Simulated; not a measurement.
# How well the gap of In2S3 (alpha (ferroelectric) quintuple layer) can be computed, part 2 of 3

The study climbs from cheap functionals to G0W0 on In2S3 (alpha (ferroelectric) quintuple layer) and then asks what each convergence step is worth.

Density functionals, hybrids, G0W0, plane waves, PAW. Known limits of the many-body steps: not at the basis limit; coarse mesh for a sheet; no spin-orbit coupling.

So far. Step 4 (PBE+SOC): The gap is that of PBE. Step 5 (HSE06): The gap stands +0.86 eV against PBE.

## Step 6: PBE0

PBE0 keeps its quarter of exact exchange at all distances, which suits crystals with ε∞ near 4 best.

This step: DFT, PBE0, plane waves, PAW.

The input, input.yaml:

```yaml
crystal:
  lattice:
    - [3.9280832381, 0.0, 0.0]
    - [-1.9640416191, 3.4018198724, 0.0]
    - [0.0, 0.0, 36.0]
  atoms:
    - { symbol: S, position: [0.0, 0.0, 0.5887208904] }
    - { symbol: In, position: [0.3333333333, 0.6666666667, 0.5569093653] }
    - { symbol: S, position: [0.3333333333, 0.6666666667, 0.489955579] }
    - { symbol: In, position: [0.6666666667, 0.3333333333, 0.4447571059] }
    - { symbol: S, position: [0.0, 0.0, 0.4112791096] }
  periodic: [true, true, false]
kpoints:
  mp_grid: { grid: [3, 3, 1] }
  band_path:
    path:
      - [0.0, 0.0, 0.0]
      - [0.5, 0.0, 0.0]
      - [0.3333333333, 0.3333333333, 0.0]
      - [0.0, 0.1666666667, 0.0]
    npoints: 1
hamiltonian:
  xc: pbe0
scf:
  occupations: { method: fixed }
  n_extra_bands: 5
output:
  eigenvalues: true
  write_density: true
  write_potential: true
  elf: true
  volumetric_format: npy
```

Command:

```bash
$ dft run input.yaml --threads 8 --pin off --max-ram 17510MiB --backend cpu --events-out ev --progress --plain --runs-dir out
```

Numbers of over 12 decimals in the logs are rounded to 6 here.

What it wrote:

```text
[...]
Crystal: 5 atoms, lattice volume = 481.055 Å³
Basis set: ecut = 420 eV, 9529 PW (Γ)
Bands: 27, of which v1, the nominal top of the filled ones, is band 22 counted from 1 (21 counted from 0)
Symmetry: 6 space group operations
[...]
k-points: 3 of 9 (time reversal used)
[...]
SCF iter   1: F=—  HF=-13904.288745 eV  |F-HF|=—  |Δ(HF+E_count)|=         —  Δρ=1.16e-3  dr2=1.05e-2  ethr=1.77e-3  ⟨swp⟩=10.0  Hψ=421  notcnv=0
[...]
Internal energy: -13913.147228 eV  (E = F + TS)
E sigma→0 (E₀):  -13913.147228 eV
Fermi energy:    -7.363832 eV
[...]
--- Band table (eV) ---
  k-point 0: bands = [... 18 lower, -7.7915, -7.7915, -7.3638, -7.3638, -4.5884, -2.9398, -1.3931, -0.8789, ... 1 higher]
  k-point 1: bands = [... 18 lower, -8.9913, -8.8782, -7.8081, -7.3958, -3.3940, -2.7690, -2.0373, -0.1505, ... 1 higher]
  k-point 2: bands = [... 18 lower, -9.5483, -9.5307, -8.6784, -7.4844, -2.7713, -2.5002, -1.0923, -0.2196, ... 1 higher]
  the weakly bound empty levels are not read free of the cell's end (exact_exchange)
[key lines of the parts left out:]
Free energy (F): -13913.147228 eV
```

Elapsed: 42 s, on 8 threads of Intel Xeon 6975P-C (Granite Rapids), shared host; peak memory 1.3 GiB.

This step gave:

- gap: 2.708 eV
- valence top at: k = (0.000, 0.167, 0.000)
- conduction bottom at: Γ
- least direct gap: 2.775 eV
- ionisation potential (top face): 6.483 eV
- electron affinity (top face): 3.775 eV

The gap stands +1.55 eV against PBE.

## Step 7: G0W0, 6×6×1 mesh, 94 empty bands, screening to 19.5 eV

G0W0 replaces the xc potential by the self-energy, built once from these orbitals. Only a window of levels is corrected, while the sums run over the empty bands that the input names.

This step: G0W0 on PBE, plane waves, PAW.

The input, input.yaml:

```yaml
crystal:
  lattice:
    - [3.9280832381, 0.0, 0.0]
    - [-1.9640416191, 3.4018198724, 0.0]
    - [0.0, 0.0, 36.0]
  atoms:
    - { symbol: S, position: [0.0, 0.0, 0.5887208904] }
    - { symbol: In, position: [0.3333333333, 0.6666666667, 0.5569093653] }
    - { symbol: S, position: [0.3333333333, 0.6666666667, 0.489955579] }
    - { symbol: In, position: [0.6666666667, 0.3333333333, 0.4447571059] }
    - { symbol: S, position: [0.0, 0.0, 0.4112791096] }
  periodic: [true, true, false]
kpoints:
  mp_grid: { grid: [6, 6, 1] }
hamiltonian:
  xc: pbe
scf:
  occupations: { method: fixed }
gw:
  n_empty_bands: 94
  ecut_chi: 19.5
  qp_bands: [v2, c2]
  qp_kpoints: band_edges
  screening: { model: contour_deformation }
```

What it wrote:

```text
[...]
Crystal: 5 atoms, lattice volume = 481.055 Å³
Basis set: ecut = 420 eV, 9529 PW (Γ)
Bands: 27, of which v1, the nominal top of the filled ones, is band 22 counted from 1 (21 counted from 0)
Symmetry: 6 space group operations
[...]
k-points: 7 of 36 (time reversal used)
[...]
5    24     -3.3843    -9.5928    -2.8818   -13.7563  0.7733    -2.0380    -2.1026  root
     6    21     -7.6717   -17.7181     2.6122   -14.8820  0.7277    -7.8982    -7.8956  root
     6    22     -6.4844   -17.7127     2.7834   -14.7092  0.7275    -6.7063    -6.7046  root
     6    23     -3.4069    -8.8272    -2.8693   -12.8605  0.7774    -2.1796    -2.2430  root ?
     6    24     -3.2731   -10.5175    -3.0875   -15.1146  0.7668    -1.6592    -1.7635  root ?
[key lines of the parts left out:]
SCF converged after 8 iterations
Free energy (F): -13904.574140 eV
Fermi energy:    -6.335244 eV
```

The job ended after 17 s (8 threads; peak memory 2 GiB).

Numbers from this step:

```
bands summed                                 : 116
plane waves in the screening matrix          : 115
G0W0 gap on the mesh                         : 2.379 eV
k of the valence top                         : 0, 0.1667, 0
k of the conduction bottom                   : 0, 0, 0
starting gap on the mesh                     : 1.163 eV
least direct G0W0 gap on the computed points : 2.455 eV
```

The gap on the mesh goes from 1.16 eV to 2.38 eV, a correction of +1.22 eV. Between the two edge states, bare exchange in place of the xc potential would open the gap by 6.11 eV, and correlation takes back 4.89 eV.

## Step 8: G0W0, 6×6×1 mesh, 266 empty bands, screening to 39 eV

Bands and screening cutoff are moved together, since each hides the error of the other.

Changes to input.yaml since step 7:

```diff
@@ -19,4 +19,4 @@
 gw:
-  n_empty_bands: 94
-  ecut_chi: 19.5
+  n_empty_bands: 266
+  ecut_chi: 39.0
   qp_bands: [v2, c2]
```

What it wrote:

```text
[...]
Crystal: 5 atoms, lattice volume = 481.055 Å³
Basis set: ecut = 420 eV, 9529 PW (Γ)
Bands: 27, of which v1, the nominal top of the filled ones, is band 22 counted from 1 (21 counted from 0)
Symmetry: 6 space group operations
[...]
k-points: 7 of 36 (time reversal used)
[...]
5    24     -3.3843    -9.5928    -3.1883   -13.7563  0.7653    -2.3756    -2.4092  root
     6    21     -7.6717   -17.7181     2.4497   -14.8820  0.7210    -8.0655    -8.0581  root
     6    22     -6.4844   -17.7127     2.6178   -14.7092  0.7179    -6.8756    -6.8702  root
     6    23     -3.4069    -8.8272    -3.1515   -12.8605  0.7705    -2.5005    -2.5251  root
     6    24     -3.2731   -10.5175    -3.4349   -15.1146  0.7577    -2.0429    -2.1109  root ?
[key lines of the parts left out:]
SCF converged after 8 iterations
Free energy (F): -13904.574140 eV
Fermi energy:    -6.335244 eV
```

The job ended after 74 s (8 threads; peak memory 5.9 GiB; 6.6 min of CPU time).

This step gave:

* bands summed: 288
* plane waves in the screening matrix: 217
* G0W0 gap on the mesh: 2.292 eV
* k of the valence top: 0, 0.1667, 0
* k of the conduction bottom: 0, 0, 0
* starting gap on the mesh: 1.163 eV
* least direct G0W0 gap on the computed points: 2.367 eV

Against the run with 6×6×1 mesh, 94 empty bands, screening to 19.5 eV, the gap moves by −0.09 eV.

## Step 9: G0W0, 6×6×1 mesh, 572 empty bands, screening to 65 eV

Changes to input.yaml since step 8:

```diff
@@ -18,5 +18,6 @@
   occupations: { method: fixed }
+  convergence: { dr2_threshold: 1.0e-10 }
 gw:
-  n_empty_bands: 266
-  ecut_chi: 39.0
+  n_empty_bands: 572
+  ecut_chi: 65.0
   qp_bands: [v2, c2]
```

What it wrote:

```text
[...]
Crystal: 5 atoms, lattice volume = 481.055 Å³
Basis set: ecut = 420 eV, 9529 PW (Γ)
Bands: 27, of which v1, the nominal top of the filled ones, is band 22 counted from 1 (21 counted from 0)
Symmetry: 6 space group operations
[...]
k-points: 7 of 36 (time reversal used)
[...]
1    24     -3.0722   -10.4096    -3.4991   -14.6863  0.7585    -2.2752    -2.2945  root
[...]
6    21     -7.6718   -17.7181     2.2577   -14.8820  0.7162    -8.2670    -8.2501  root
     6    22     -6.4845   -17.7127     2.4178   -14.7092  0.7120    -7.0838    -7.0702  root
     6    23     -3.4069    -8.8273    -3.3706   -12.8606  0.7679    -2.7324    -2.7443  root
     6    24     -3.2731   -10.5175    -3.6821   -15.1146  0.7536    -2.3284    -2.3581  root
[key lines of the parts left out:]
SCF converged after 11 iterations
Free energy (F): -13904.574140 eV
Fermi energy:    -6.335287 eV
```

Run time: 2.8 min. Hardware: 8 threads; peak memory 13 GiB; 19 min of CPU time.

Numbers from this step:

- bands summed: 594
- plane waves in the screening matrix: 605
- G0W0 gap on the mesh: 2.320 eV
- k of the valence top: 0, 0.1667, 0
- k of the conduction bottom: 0, 0, 0
- starting gap on the mesh: 1.163 eV
- least direct G0W0 gap on the computed points: 2.390 eV

Against the run with 6×6×1 mesh, 266 empty bands, screening to 39 eV, the gap moves by +0.03 eV.

## Step 10: G0W0, 6×6×1 mesh, 1051 empty bands, screening to 97.5 eV

Changes to input.yaml since step 9:

```diff
@@ -18,6 +18,5 @@
   occupations: { method: fixed }
-  convergence: { dr2_threshold: 1.0e-10 }
 gw:
-  n_empty_bands: 572
-  ecut_chi: 65.0
+  n_empty_bands: 1051
+  ecut_chi: 97.5
   qp_bands: [v2, c2]
```

What it wrote:

```text
[...]
Crystal: 5 atoms, lattice volume = 481.055 Å³
Basis set: ecut = 420 eV, 9529 PW (Γ)
Bands: 27, of which v1, the nominal top of the filled ones, is band 22 counted from 1 (21 counted from 0)
Symmetry: 6 space group operations
[...]
k-points: 7 of 36 (time reversal used)
[...]
SCF iter   1: F=—  HF=-13904.572813 eV  |F-HF|=—  |Δ(HF+E_count)|=         —  Δρ=7.00e-4  dr2=7.18e-3  ethr=1.77e-3  ⟨swp⟩=7.1  Hψ=939  notcnv=0  defer=21
[...]
SCF iter   8: F=-13904.574140 eV  HF=-13904.574140 eV  |F-HF|=4.34e-9  |Δ(HF+E_count)|=   7.61e-8  Δρ=2.02e-6  dr2=2.87e-8  ethr=2.27e-10  ⟨swp⟩=19.0  Hψ=1098  notcnv=0
SCF 1 converged in 8 iterations: F = -13904.574140 eV  dr2 = 2.87e-8
[...]
G₀W₀ screening: q 1/7
[... further progress lines ...]
SCF converged after 8 iterations
Free energy (F): -13904.574140 eV
[...]
Internal energy: -13904.574140 eV  (E = F + TS)
E sigma→0 (E₀):  -13904.574140 eV
Fermi energy:    -6.335244 eV
[...]
--- Band table (eV; the first three rows and the last of 7) ---
  k-point 0: bands = [... 18 lower, -6.7152, -6.7152, -6.4116, -6.4116, -5.1724, -3.7083, -2.0898 (-2.0898°), -1.1166, ... 1 higher]
  k-point 1: bands = [... 18 lower, -7.2446, -7.1597, -6.7778, -6.3352, -4.3411, -3.0722, -2.0055 (-2.0055°), -1.2302, ... 1 higher]
  k-point 2: bands = [... 18 lower, -7.8755, -7.7443, -6.8059, -6.4055, -4.0617, -3.4858, -2.6836, -0.9171, ... 1 higher]
  k-point 6: bands = [... 18 lower, -8.3576, -8.2989, -7.6717, -6.4844, -3.4069, -3.2731, -1.8683, -0.9536, ... 1 higher]
  ° read free of the cell's end (the report's vacuum.weakly_bound_levels)
[...]
0    21     -6.4116   -18.6036     1.9437   -15.9678  0.7237    -7.1193    -7.1037  root
     0    22     -6.4116   -18.6036     1.9437   -15.9678  0.7237    -7.1193    -7.1037  root
     0    23     -5.1724   -10.1084    -2.9625   -13.5600  0.7689    -4.6788    -4.6833  root
     0    24     -3.7083   -10.0136    -3.4559   -14.0154  0.7702    -3.1564    -3.1623  root
     1    21     -6.7778   -17.5937     2.2198   -14.6386  0.7100    -7.5383    -7.5131  root
     1    22     -6.3352   -18.4428     1.9530   -15.7884  0.7265    -7.0521    -7.0367  root
     1    23     -4.3411   -10.5877    -3.2944   -14.4802  0.7592    -3.7343    -3.7430  root
     1    24     -3.0722   -10.4096    -3.6644   -14.6863  0.7554    -2.4491    -2.4599  root
     2    21     -6.8059   -17.5078     2.2804   -14.4948  0.7021    -7.5667    -7.5385  root
     2    22     -6.4055   -18.3879     2.0033   -15.6652  0.7263    -7.1415    -7.1249  root
     2    23     -4.0617    -9.6867    -3.5144   -13.8174  0.7653    -3.4362    -3.4454  root
     2    24     -3.4858    -9.5292    -3.5890   -13.7026  0.7629    -2.8924    -2.9015  root
     3    21     -6.7878   -17.4590     2.2969   -14.4284  0.7004    -7.5499    -7.5215  root
     3    22     -6.4608   -18.3801     2.0324   -15.6195  0.7258    -7.2064    -7.1890  root
     3    23     -4.2469    -9.3546    -3.4237   -13.3517  0.7704    -3.6660    -3.6736  root
     3    24     -3.7981    -9.6274    -3.4801   -13.6976  0.7676    -3.1993    -3.2080  root
     4    21     -6.9314   -17.8809     2.0306   -15.1292  0.7183    -7.6734    -7.6525  root
     4    22     -6.6220   -17.6761     2.2037   -14.7269  0.7130    -7.3907    -7.3676  root
     4    23     -3.7057   -10.9150    -3.6290   -15.2403  0.7508    -2.9947    -3.0094  root
     4    24     -3.0154    -9.9069    -3.7059   -14.2191  0.7531    -2.3984    -2.4091  root
     5    21     -7.1866   -17.7066     2.1296   -14.8429  0.7121    -7.9456    -7.9206  root
     5    22     -6.5421   -17.7078     2.2257   -14.7379  0.7107    -7.3094    -7.2863  root
     5    23     -3.6198   -10.3082    -3.6195   -14.5967  0.7575    -2.9383    -2.9508  root
     5    24     -3.3843    -9.5928    -3.5668   -13.7563  0.7599    -2.7781    -2.7877  root
     6    21     -7.6717   -17.7181     2.1058   -14.8820  0.7123    -8.4272    -8.4020  root
     6    22     -6.4844   -17.7127     2.2591   -14.7092  0.7086    -7.2521    -7.2289  root
     6    23     -3.4069    -8.8272    -3.5046   -12.8605  0.7661    -2.8712    -2.8782  root
     6    24     -3.2731   -10.5175    -3.8493   -15.1146  0.7510    -2.5077    -2.5253  root
```

It took 14 min on 8 threads; peak memory 15 GiB.

This step gave:

```
bands summed                                 : 1073
plane waves in the screening matrix          : 1059
q-points in the mesh                         : 36
G0W0 gap on the mesh                         : 2.353 eV
k of the valence top                         : 0, 0.1667, 0
k of the conduction bottom                   : 0, 0, 0
starting gap on the mesh                     : 1.163 eV
Z at the valence top                         : 0.7265
Z at the conduction bottom                   : 0.7689
least direct G0W0 gap on the computed points : 2.420 eV
```

Against the run with 6×6×1 mesh, 572 empty bands, screening to 65 eV, the gap moves by +0.03 eV.

Limits: finite bands, cutoff and mesh; coarse mesh for a sheet; no spin-orbit coupling. v1 is the top filled band, c1 the lowest empty one. Levels before and after the correction, in eV, zero at the valence-band top of each column:

|  | conduction bottom | valence top |
| --- | --- | --- |
| Kohn-Sham | 1.16 | 0.00 |
| G0W0 | 2.35 | 0.00 |

|  | level | occupation | energy (eV) |
| --- | --- | --- | --- |
| Kohn-Sham | Γ v2-v1 | 2 | -0.076 |
| Kohn-Sham | Γ c1 | 0 | 1.163 |
| Kohn-Sham | Γ c2 | 0 | 2.627 |
| Kohn-Sham | (0 0.167 0) v2 | 2 | -0.443 |
| Kohn-Sham | (0 0.167 0) v1 | 2 | 0.000 |
| Kohn-Sham | (0 0.167 0) c1 | 0 | 1.994 |
| Kohn-Sham | (0 0.167 0) c2 | 0 | 3.263 |
| G0W0 | Γ v2-v1 | 2 | -0.067 |
| G0W0 | Γ c1 | 0 | 2.353 |
| G0W0 | Γ c2 | 0 | 3.874 |
| G0W0 | (0 0.167 0) v2 | 2 | -0.476 |
| G0W0 | (0 0.167 0) v1 | 2 | 0.000 |
| G0W0 | (0 0.167 0) c1 | 0 | 3.294 |
| G0W0 | (0 0.167 0) c2 | 0 | 4.577 |

How the two edges are built up, in eV (the quasiparticle level is the starting level plus Σx plus Σc less Vxc):

| run | edge | start | Σx | Σc | Vxc | Z | QP |
| --- | --- | --- | --- | --- | --- | --- | --- |
| 116 bands | valence top | -6.34 | -18.44 | 2.53 | -15.79 | 0.75 | -6.46 |
| 116 bands | conduction bottom | -5.17 | -10.11 | -2.36 | -13.56 | 0.78 | -4.08 |
| 288 bands | valence top | -6.34 | -18.44 | 2.36 | -15.79 | 0.74 | -6.63 |
| 288 bands | conduction bottom | -5.17 | -10.11 | -2.62 | -13.56 | 0.78 | -4.34 |
| 594 bands | valence top | -6.34 | -18.44 | 2.13 | -15.79 | 0.73 | -6.86 |
| 594 bands | conduction bottom | -5.17 | -10.11 | -2.82 | -13.56 | 0.77 | -4.54 |
| 1073 bands | valence top | -6.34 | -18.44 | 1.95 | -15.79 | 0.73 | -7.04 |
| 1073 bands | conduction bottom | -5.17 | -10.11 | -2.96 | -13.56 | 0.77 | -4.68 |

(Continued in part 3 of 3.)

[Paths, hosts, dates, memory and timing lines, banners, echoed tables and standing remarks are left out of the program output.]

[Logs are printed without paths, hosts, clocks, repeated set-up lines and the standing remarks that a program may print on its own settings, such as how far it seeks lower states.]

[Runs of the session that timed out or met a known fault of the program may be left out.]

[Cells called generated may have been cut or substituted from an entry of the Crystallography Open Database or the Materials Project.]

[Hosts, paths, dates, database ids (printed as entryN), source tags and the programs' standing remarks are cut or masked in the printed files.]
